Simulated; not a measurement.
## Simulated STM of Al(531)

Aim: Tersoff-Hamann images and vacuum spectra of Al(531).

Calculated with an electronic-structure code; plane-wave DFT, PBE, built-in PAW, in the first sound run; inputs show where later runs differ.

## 1. Set-up

The cell holds 11 atoms: 11 Al. Cell: a = 4.960 Å, b = 4.960 Å, c = 23.846 Å, α = 90.0°, β = 90.0°, γ = 99.6°. Vacuum lies along c.

## 2. Relaxing the slab

The structure is relaxed first, because levels and dipoles at a surface follow the positions of the outer atoms.

Contents of input.yaml:

```yaml
crystal:
  lattice:
    - [4.96021673, 0.0, 0.0]
    - [-0.82670279, 4.89083965, 0.0]
    - [0.0, 0.0, 23.8457494633]
  atoms:
    - { symbol: Al, position: [0.77142857, 0.62857143, 0.3564576577] }
    - { symbol: Al, position: [0.02857143, 0.17142857, 0.3851661262] }
    - { symbol: Al, position: [0.28571429, 0.71428571, 0.4138745946] }
    - { symbol: Al, position: [0.54285714, 0.25714286, 0.4425830631] }
    - { symbol: Al, position: [0.8, 0.8, 0.4712915315] }
    - { symbol: Al, position: [0.05714286, 0.34285714, 0.5] }
    - { symbol: Al, position: [0.31428571, 0.88571429, 0.5287084685] }
    - { symbol: Al, position: [0.57142857, 0.42857143, 0.5574169369] }
    - { symbol: Al, position: [0.82857143, 0.97142857, 0.5861254054] }
    - { symbol: Al, position: [0.08571429, 0.51428571, 0.6148338738] }
    - { symbol: Al, position: [0.34285714, 0.05714286, 0.6435423423] }
kpoints:
  mp_grid: { grid: [6, 6, 1] }
hamiltonian:
  xc: pbe
scf:
  occupations: { method: fermi_dirac, width: 0.1 }
  convergence: { dr2_threshold: 1.0e-08 }
efield:
  axis: 3
  dipole_correction: true
  ramp_position: 0.97
  ramp_width: 0.06
relax:
  f_tol: 0.015
  max_steps: 90
  constraints: [{ sites: [0, 1, 2] }]
output:
  write_potential: true
  write_density: true
  volumetric_format: npy
```

On the command line:

```sh
$ dft run input.yaml --threads 2 --pin off --max-ram 3072MiB --backend cpu --events-out ev --progress --plain --runs-dir out
```

Numbers of over 12 decimals in the logs are rounded to 6 here.

Log:

```text
Engine: dft, aarch64-unknown-linux-gnu
Pseudopotentials: kind: paw
Pseudopotential: Al, paw, valence charge 3, recommended cutoff 420 eV (normal), Al.paw
Functional definition: PBE
  parameter kappa = 0.804
  parameter beta = 0.066725
  exchange = pbe_x(kappa = kappa, mu = beta*pi^2/3)
  correlation = pbe_c(beta = beta)
Crystal: 11 atoms, lattice volume = 578.489 Å³
Basis set: ecut = 420 eV, 11341 PW (Γ), exchange–correlation on 72×72×320 points (8 copies of the dense FFT grid, shifted against one another)
Bands: 28, of which v1, the nominal top of the filled ones, is band 17 counted from 1 (16 counted from 0)
Symmetry: 1 space group operations
k-points: 20 of 36 (time reversal used)
Non-local potential: Al, projectors of the file, l = 0: 2, l = 1: 2, l = 2: 1
PAW form: soft (Blöchl's): semilocal exchange-correlation on the pseudo side does not see the compensation charge
PAW one-centre angular grid: Al, 110 points (default); XC on 64 Gauss nodes
Initial density: superposition of atomic densities (neutral atoms: chi_scale 0, normalization atom), corrected by the library's trained network
Initial wavefunctions: pseudopotential atomic-orbital guess
Functional: x = pbe(κ = 0.804, μ = 0.219515), c = pbe(β = 0.066725)
SCF iter   1: F=—  HF=-5909.419749 eV  |F-HF|=—  |Δ(HF+E_count)|=         —  Δρ=1.14e-3  dr2=1.64e-2  ethr=1.77e-3  p=-0.000 e·Å  D=-2.14e-10 V/Å  ΔV_dip=0.00 eV  dr2_dipole=5.23e-7  V_vac-E_F(+/−)=4.07/4.07 eV  ⟨swp⟩=10.8  Hψ=3918  notcnv=0
efield: sawtooth ramp at fractional position 0.9700 (set: `efield.ramp_position`, or a place that a band, a saddle search or an elastic batch's reference lends), width 0.0600; the density the first Hamiltonian is built on has a dipole p = -0.000 e·Å; the dipole correction subtracts the counter field D = -2.14e-10 V/Å, which shifts the + side's vacuum level by +0.00 eV against the − side's; the planar-averaged density in the ramp window peaks in size at 4.2e-6 e/Å³
preconditioner: auto → LDOS  [metal: Δε(μ)=0.041 eV  Ē_g=6.053 eV  σ=0.100 eV  W_gap=0.10  n_scr=54 (ndim 8)  ℏωp=8.9 eV  f_vac=0.540  D(μ)=4.91/eV (n_scr^D=8)  β→1.0]
SCF iter   2: F=—  HF=-5909.419550 eV  |F-HF|=—  |Δ(HF+E_count)|=   1.99e-4  Δρ=4.12e-4  dr2=2.18e-3  ethr=4.96e-5  p=0.000 e·Å  D=3.38e-5 V/Å  ΔV_dip=-0.00 eV  dr2_dipole=5.83e-7  V_vac-E_F(+/−)=4.13/4.13 eV  ⟨swp⟩=2.4  Hψ=1095  notcnv=0  defer=1
SCF iter   3: F=—  HF=-5909.419663 eV  |F-HF|=—  |Δ(HF+E_count)|=   1.13e-4  Δρ=1.07e-4  dr2=1.86e-4  ethr=6.59e-6  p=-0.000 e·Å  D=-4.34e-6 V/Å  ΔV_dip=0.00 eV  dr2_dipole=2.78e-9  V_vac-E_F(+/−)=4.13/4.13 eV  ⟨swp⟩=2.0  Hψ=844  notcnv=0  defer=1
SCF iter   4: F=—  HF=-5909.419676 eV  |F-HF|=—  |Δ(HF+E_count)|=   1.31e-5  Δρ=2.37e-5  dr2=7.80e-6  ethr=5.63e-7  p=0.000 e·Å  D=2.73e-6 V/Å  ΔV_dip=-0.00 eV  dr2_dipole=1.16e-10  V_vac-E_F(+/−)=4.13/4.13 eV  ⟨swp⟩=2.1  Hψ=912  notcnv=0  defer=1
SCF iter   5: F=—  HF=-5909.419695 eV  |F-HF|=—  |Δ(HF+E_count)|=   1.94e-5  Δρ=5.44e-6  dr2=3.61e-7  ethr=2.36e-8  p=-0.000 e·Å  D=-1.73e-6 V/Å  ΔV_dip=0.00 eV  dr2_dipole=5.83e-10  V_vac-E_F(+/−)=4.13/4.13 eV  ⟨swp⟩=2.8  Hψ=1019  notcnv=0  defer=1
SCF iter   6: F=—  HF=-5909.419696 eV  |F-HF|=—  |Δ(HF+E_count)|=   3.99e-7  Δρ=1.10e-6  dr2=2.07e-8  ethr=1.09e-9  p=0.000 e·Å  D=3.75e-7 V/Å  ΔV_dip=-0.00 eV  dr2_dipole=6.89e-11  V_vac-E_F(+/−)=4.13/4.13 eV  ⟨swp⟩=2.4  Hψ=958  notcnv=0  defer=1
SCF iter   7: F=-5909.419696 eV  HF=-5909.419696 eV  |F-HF|=5.12e-9  |Δ(HF+E_count)|=   3.38e-8  Δρ=2.96e-7  dr2=1.33e-9  ethr=3.03e-11  p=-0.000 e·Å  D=-2.83e-7 V/Å  ΔV_dip=0.00 eV  dr2_dipole=3.06e-11  V_vac-E_F(+/−)=4.13/4.13 eV  ⟨swp⟩=10.0  Hψ=3655  notcnv=0
SCF 1 converged in 7 iterations: F = -5909.419696 eV  dr2 = 1.33e-9
  greatest PAW one-centre occupation: 0.505 electrons in one spin orbital (limit 2), on the Al atom at site 0 (counted from 0), in its partial waves of l = 0
relax step   1: F+E_penalty+E_count = -5909.41969583 eV  Δ(F+E_penalty+E_count) = +0.000e0 eV  max|allowed force component| = 4.576e-1 eV/Å  Δτ_max = 0.0000 Å  (7 SCF iters, accepted)
Initial density: handed on by an earlier stage of this run
Initial wavefunctions: those handed on with the density
iter 1 solved again at ethr=1.11e-4 eV; its pass at ethr=3.10e-3 eV (dr2=3.67e-2 eV) is discarded
SCF iter   1: F=—  HF=-5909.523113 eV  |F-HF|=—  |Δ(HF+E_count)|=         —  Δρ=2.05e-3  dr2=4.07e-2  ethr=1.11e-4  p=-0.000 e·Å  D=-2.82e-7 V/Å  ΔV_dip=0.00 eV  dr2_dipole=6.01e-5  V_vac-E_F(+/−)=4.16/4.16 eV  ⟨swp⟩=2.3  Hψ=2964  notcnv=0  defer=6
efield: sawtooth ramp at fractional position 0.9700 (set: `efield.ramp_position`, or a place that a band, a saddle search or an elastic batch's reference lends), width 0.0600; the density the first Hamiltonian is built on has a dipole p = -0.000 e·Å; the dipole correction subtracts the counter field D = -2.82e-7 V/Å, which shifts the + side's vacuum level by +0.00 eV against the − side's; the planar-averaged density in the ramp window peaks in size at 7.1e-8 e/Å³
preconditioner: auto → LDOS  [metal: Δε(μ)=0.093 eV  Ē_g=6.099 eV  σ=0.100 eV  W_gap=0.22  n_scr=54 (ndim 8)  ℏωp=8.9 eV  f_vac=0.545  D(μ)=4.68/eV (n_scr^D=8)  β→1.0]
SCF iter   2: F=—  HF=-5909.514101 eV  |F-HF|=—  |Δ(HF+E_count)|=   9.01e-3  Δρ=6.68e-4  dr2=6.35e-3  ethr=1.11e-4  p=0.006 e·Å  D=1.85e-3 V/Å  ΔV_dip=-0.04 eV  dr2_dipole=1.02e-6  V_vac-E_F(+/−)=4.12/4.17 eV  ⟨swp⟩=2.1  Hψ=873  notcnv=0  defer=6
SCF iter   3: F=—  HF=-5909.513847 eV  |F-HF|=—  |Δ(HF+E_count)|=   2.54e-4  Δρ=1.58e-4  dr2=4.69e-4  ethr=1.93e-5  p=0.001 e·Å  D=2.65e-4 V/Å  ΔV_dip=-0.01 eV  dr2_dipole=2.97e-5  V_vac-E_F(+/−)=4.16/4.16 eV  ⟨swp⟩=2.0  Hψ=884  notcnv=0  defer=6
SCF iter   4: F=—  HF=-5909.513795 eV  |F-HF|=—  |Δ(HF+E_count)|=   5.24e-5  Δρ=3.47e-5  dr2=1.31e-5  ethr=1.42e-6  p=0.002 e·Å  D=6.69e-4 V/Å  ΔV_dip=-0.02 eV  dr2_dipole=1.39e-6  V_vac-E_F(+/−)=4.15/4.17 eV  ⟨swp⟩=2.0  Hψ=915  notcnv=0  defer=6
SCF iter   5: F=—  HF=-5909.513844 eV  |F-HF|=—  |Δ(HF+E_count)|=   4.88e-5  Δρ=8.96e-6  dr2=7.19e-7  ethr=3.97e-8  p=0.002 e·Å  D=6.39e-4 V/Å  ΔV_dip=-0.02 eV  dr2_dipole=3.46e-8  V_vac-E_F(+/−)=4.15/4.17 eV  ⟨swp⟩=2.8  Hψ=984  notcnv=0  defer=6
SCF iter   6: F=—  HF=-5909.513856 eV  |F-HF|=—  |Δ(HF+E_count)|=   1.20e-5  Δρ=2.10e-6  dr2=6.43e-8  ethr=2.18e-9  p=0.002 e·Å  D=6.49e-4 V/Å  ΔV_dip=-0.02 eV  dr2_dipole=1.00e-10  V_vac-E_F(+/−)=4.15/4.17 eV  ⟨swp⟩=2.5  Hψ=1000  notcnv=0  defer=7
[...]
SCF iter   2: F=—  HF=-5909.533633 eV  |F-HF|=—  |Δ(HF+E_count)|=   8.60e-3  Δρ=4.47e-4  dr2=3.20e-3  ethr=1.20e-4  p=0.007 e·Å  D=2.04e-3 V/Å  ΔV_dip=-0.05 eV  dr2_dipole=3.70e-4  V_vac-E_F(+/−)=4.14/4.19 eV  ⟨swp⟩=2.5  Hψ=1057  notcnv=0  defer=8
SCF iter   3: F=—  HF=-5909.533705 eV  |F-HF|=—  |Δ(HF+E_count)|=   7.20e-5  Δρ=1.29e-4  dr2=2.97e-4  ethr=9.69e-6  p=0.005 e·Å  D=1.44e-3 V/Å  ΔV_dip=-0.03 eV  dr2_dipole=1.07e-5  V_vac-E_F(+/−)=4.14/4.18 eV  ⟨swp⟩=2.7  Hψ=930  notcnv=0  defer=8
SCF iter   4: F=—  HF=-5909.533684 eV  |F-HF|=—  |Δ(HF+E_count)|=   2.10e-5  Δρ=2.85e-5  dr2=6.26e-6  ethr=8.99e-7  p=0.005 e·Å  D=1.60e-3 V/Å  ΔV_dip=-0.04 eV  dr2_dipole=1.10e-8  V_vac-E_F(+/−)=4.14/4.18 eV  ⟨swp⟩=2.4  Hψ=936  notcnv=0  defer=8
SCF iter   5: F=—  HF=-5909.533682 eV  |F-HF|=—  |Δ(HF+E_count)|=   1.76e-6  Δρ=8.15e-6  dr2=7.00e-7  ethr=1.90e-8  p=0.005 e·Å  D=1.62e-3 V/Å  ΔV_dip=-0.04 eV  dr2_dipole=1.69e-10  V_vac-E_F(+/−)=4.14/4.18 eV  ⟨swp⟩=2.5  Hψ=1026  notcnv=0  defer=8
SCF iter   6: F=—  HF=-5909.533683 eV  |F-HF|=—  |Δ(HF+E_count)|=   8.11e-7  Δρ=1.75e-6  dr2=2.91e-8  ethr=2.12e-9  p=0.005 e·Å  D=1.62e-3 V/Å  ΔV_dip=-0.04 eV  dr2_dipole=1.65e-10  V_vac-E_F(+/−)=4.14/4.18 eV  ⟨swp⟩=2.5  Hψ=943  notcnv=0  defer=8
SCF iter   7: F=-5909.533683 eV  HF=-5909.533683 eV  |F-HF|=8.00e-9  |Δ(HF+E_count)|=   6.75e-8  Δρ=3.54e-7  dr2=1.46e-9  ethr=3.03e-11  p=0.005 e·Å  D=1.62e-3 V/Å  ΔV_dip=-0.04 eV  dr2_dipole=1.41e-10  V_vac-E_F(+/−)=4.14/4.18 eV  ⟨swp⟩=10.0  Hψ=3644  notcnv=0
SCF 3 converged in 7 iterations: F = -5909.533683 eV  dr2 = 1.46e-9
relax step   3: F+E_penalty+E_count = -5909.53368272 eV  Δ(F+E_penalty+E_count) = -1.983e-2 eV  max|allowed force component| = 3.637e-2 eV/Å  Δτ_max = 0.1586 Å  (7 SCF iters, accepted)
[...]
relax step   4: F+E_penalty+E_count = -5909.53502341 eV  Δ(F+E_penalty+E_count) = -1.341e-3 eV  max|allowed force component| = 1.251e-2 eV/Å  Δτ_max = 0.0297 Å  (6 SCF iters, accepted)
SCF iter   1: F=—  HF=-5909.535249 eV  |F-HF|=—  |Δ(HF+E_count)|=         —  Δρ=2.19e-4  dr2=4.29e-4  ethr=1.12e-5  p=0.004 e·Å  D=1.33e-3 V/Å  ΔV_dip=-0.03 eV  dr2_dipole=3.43e-5  V_vac-E_F(+/−)=4.14/4.17 eV  ⟨swp⟩=2.3  Hψ=1451  notcnv=0  defer=9
efield: sawtooth ramp at fractional position 0.9700 (set: `efield.ramp_position`, or a place that a band, a saddle search or an elastic batch's reference lends), width 0.0600; the density the first Hamiltonian is built on has a dipole p = 0.004 e·Å; the dipole correction subtracts the counter field D = 1.33e-3 V/Å, which shifts the + side's vacuum level by -0.03 eV against the − side's; the planar-averaged density in the ramp window peaks in size at 1.1e-7 e/Å³
preconditioner: auto → LDOS  [metal: Δε(μ)=0.097 eV  Ē_g=6.101 eV  σ=0.100 eV  W_gap=0.23  n_scr=54 (ndim 8)  ℏωp=8.9 eV  f_vac=0.545  D(μ)=4.43/eV (n_scr^D=8)  β→1.0]
SCF iter   2: F=—  HF=-5909.535168 eV  |F-HF|=—  |Δ(HF+E_count)|=   8.09e-5  Δρ=4.05e-5  dr2=3.62e-5  ethr=1.30e-6  p=0.004 e·Å  D=1.35e-3 V/Å  ΔV_dip=-0.03 eV  dr2_dipole=4.93e-6  V_vac-E_F(+/−)=4.14/4.18 eV  ⟨swp⟩=2.5  Hψ=1056  notcnv=0  defer=9
SCF iter   3: F=—  HF=-5909.535168 eV  |F-HF|=—  |Δ(HF+E_count)|=   2.82e-7  Δρ=1.17e-5  dr2=2.58e-6  ethr=1.10e-7  p=0.004 e·Å  D=1.36e-3 V/Å  ΔV_dip=-0.03 eV  dr2_dipole=1.94e-9  V_vac-E_F(+/−)=4.14/4.18 eV  ⟨swp⟩=2.5  Hψ=883  notcnv=0  defer=9
SCF iter   4: F=—  HF=-5909.535180 eV  |F-HF|=—  |Δ(HF+E_count)|=   1.28e-5  Δρ=2.79e-6  dr2=6.95e-8  ethr=7.82e-9  p=0.004 e·Å  D=1.33e-3 V/Å  ΔV_dip=-0.03 eV  dr2_dipole=1.13e-8  V_vac-E_F(+/−)=4.14/4.18 eV  ⟨swp⟩=2.5  Hψ=912  notcnv=0  defer=9
SCF iter   5: F=-5909.535181 eV  HF=-5909.535181 eV  |F-HF|=1.94e-8  |Δ(HF+E_count)|=   1.77e-7  Δρ=6.66e-7  dr2=4.48e-9  ethr=3.03e-11  p=0.004 e·Å  D=1.34e-3 V/Å  ΔV_dip=-0.03 eV  dr2_dipole=8.99e-10  V_vac-E_F(+/−)=4.14/4.18 eV  ⟨swp⟩=10.0  Hψ=3709  notcnv=0
SCF 5 converged in 5 iterations: F = -5909.535181 eV  dr2 = 4.48e-9
relax step   5: F+E_penalty+E_count = -5909.53518052 eV  Δ(F+E_penalty+E_count) = -1.571e-4 eV  max|allowed force component| = 3.207e-3 eV/Å  Δτ_max = 0.0152 Å  (5 SCF iters, accepted)
NSCF: frozen V_eff on 20 k-points
the band table was solved once a step of the walk had ended and its energy, with any forces and stress, was formed, with the checks that follow a solve (3979 applications of the Hamiltonian). They found nothing against the state; the energy, forces and stress were not computed again (output.eigenvalues in the input reference)
SCF converged after 5 iterations
Free energy (F): -5909.535181 eV
Harris-Foulkes:  -5909.535181 eV  (|F-HF|=1.94e-8)
Internal energy: -5909.381868 eV  (E = F + TS)
E sigma→0 (E₀):  -5909.458524 eV
Entropy (-TS):   -0.153312 eV (-13.937 meV/atom)
Fermi energy:    -0.323848 eV
Dipole field:    D = 0.001314 V/Å  (p = 0.004200 e·Å, saw-weighted, corrected)
Work function:   Φ+ = 4.1436 eV   Φ− = 4.1749 eV
Levels:          The Fermi level and band energies are counted from a zero that moves with the ramp; work functions are not
--- Per-component energies (eV) ---
  E_band       = -142.332334
  E_kinetic    = 235.622551
  E_local      = -7327.911701  (includes V_loc(G=0)·N_el)
  E_nonlocal   = 115.957586
  E_hartree    = 3590.327761
  E_xc         = -428.259308
  E_vxc        = -306.592958  (∫ρ·V_xc dr)
  E_paw        = -5140.374052  (= ΣΔE_a)
  E_vpaw       = -40.065540  (= ΣTr[D̂ρ^β])
  E_aug_tail   = -0.000023  (compensation charges beyond the density's cutoff)
  E_efield     = 0.000003  (sawtooth field / dipole correction)
  E_vefield    = 0.001153  (∫n·V_field dr)
  E_ewald      = 3045.255316
  E_smearing   = -0.153312  (= −TS)
  E_closure    = -0.000000  (closes the sum)
  Σ components = -5909.535181   (vs F -5909.535181, Δ=0.00e0)
--- Forces (eV/Å), atoms counted from 1 ---
  atom   1  Al     0.06031908     0.14299332     0.41097479
  atom   2  Al    -0.19847819    -0.01745513    -0.03580565
  atom   3  Al     0.14363741    -0.12501303    -0.37546288
  atom   4  Al    -0.00005611     0.00068324    -0.00056022
  atom   5  Al    -0.00056595     0.00086822     0.00076400
  atom   6  Al    -0.00251453    -0.00082592     0.00288604
  atom   7  Al    -0.00097205     0.00085835     0.00216260
  atom   8  Al     0.00017118    -0.00061365     0.00029752
  atom   9  Al     0.00054052     0.00141630     0.00002712
  atom  10  Al    -0.00017333    -0.00073668    -0.00206929
  atom  11  Al    -0.00190506    -0.00217919    -0.00320715
  max |Σ_I F_I| component: 6.88e-6 eV/Å
--- Band table (eV; the first three rows and the last of 20) ---
  k-point 0: bands = [... 13 lower, -1.3029, -1.0290, -0.9208, -0.7396, -0.6002, -0.5810, 0.6341, 0.8412, ... 7 higher]
  k-point 1: bands = [... 13 lower, -1.5698, -1.3539, -0.8887, -0.5569, -0.4741, 0.0211, 0.7611, 1.0002, ... 7 higher]
  k-point 2: bands = [... 13 lower, -1.5821, -1.0206, -0.7350, -0.5566, -0.2533, 0.2473, 0.4929, 0.6104, ... 7 higher]
  k-point 19: bands = [... 13 lower, -1.6406, -1.0789, -0.1631, 1.1647, 1.3384, 1.6624, 2.4091, 2.4375, ... 7 higher]
--- Relaxed structure (5 steps of the walk, 5 accepted, 0 SCFs on fresh bases) ---
  F+E_penalty+E_count = -5909.53518052 eV   max|allowed force component| = 3.207e-3 eV/Å
  atoms:
    - { symbol: Al, position: [0.77142857, 0.62857143, 0.3564576577] }
    - { symbol: Al, position: [0.028571, 0.17142857, 0.385166] }
    - { symbol: Al, position: [0.28571429, 0.71428571, 0.4138745946] }
    - { symbol: Al, position: [0.544663, 0.246726, 0.440059] }
    - { symbol: Al, position: [0.800557, 0.781637, 0.471734] }
    - { symbol: Al, position: [0.064356, 0.314903, 0.499355] }
    - { symbol: Al, position: [0.319843, 0.852392, 0.525739] }
    - { symbol: Al, position: [0.592795, 0.390985, 0.557168] }
    - { symbol: Al, position: [0.826812, 0.921063, 0.589340] }
    - { symbol: Al, position: [0.114464, 0.463653, 0.612765] }
    - { symbol: Al, position: [0.343080, -0.00220532, 0.636133] }
```

It took 55 s on 2 threads of Arm Neoverse V2, shared host; peak memory 0.76 GiB; 1.8 min of CPU time.

Relaxation path:

```csv
step,energy less that of the first step (eV),largest force component (eV/Å)
1,0.0000,0.4576
2,-0.0942,0.0987
3,-0.1140,0.0364
4,-0.1153,0.0125
5,-0.1155,0.0032
```

The atoms that moved most (Å):

```csv
atom,dx,dy,dz,length
Al11,0.050,-0.290,-0.177,0.343
Al10,0.184,-0.248,-0.049,0.313
Al9,0.033,-0.246,0.077,0.260
Al8,0.137,-0.184,-0.006,0.229
Al7,0.055,-0.163,-0.071,0.186
Al6,0.059,-0.137,-0.015,0.150
Al5,0.018,-0.090,0.011,0.092
Al4,0.018,-0.051,-0.060,0.081
```

This step gave:

```
energy at zero smearing        : -5909.4585 eV
work function, upper face      : 4.144 eV
work function, lower face      : 4.175 eV
dipole along the normal        : 0.004200 e·Å
step between the vacuum levels : -0.03133 eV
```

The relaxation took 5 steps and lowered the energy by 0.12 eV; the largest force on the free atoms ends at 0.0032 eV/Å.

The work function of the upper face is 4.14 eV.

[end of part 1 of 3]

[Logs are printed without paths, hosts, clocks, repeated set-up lines and the standing remarks that a program may print on its own settings, such as how far it seeks lower states.]

[Hosts, paths, dates, database ids (printed as entryN), source tags and the programs' standing remarks are cut or masked in the printed files.]
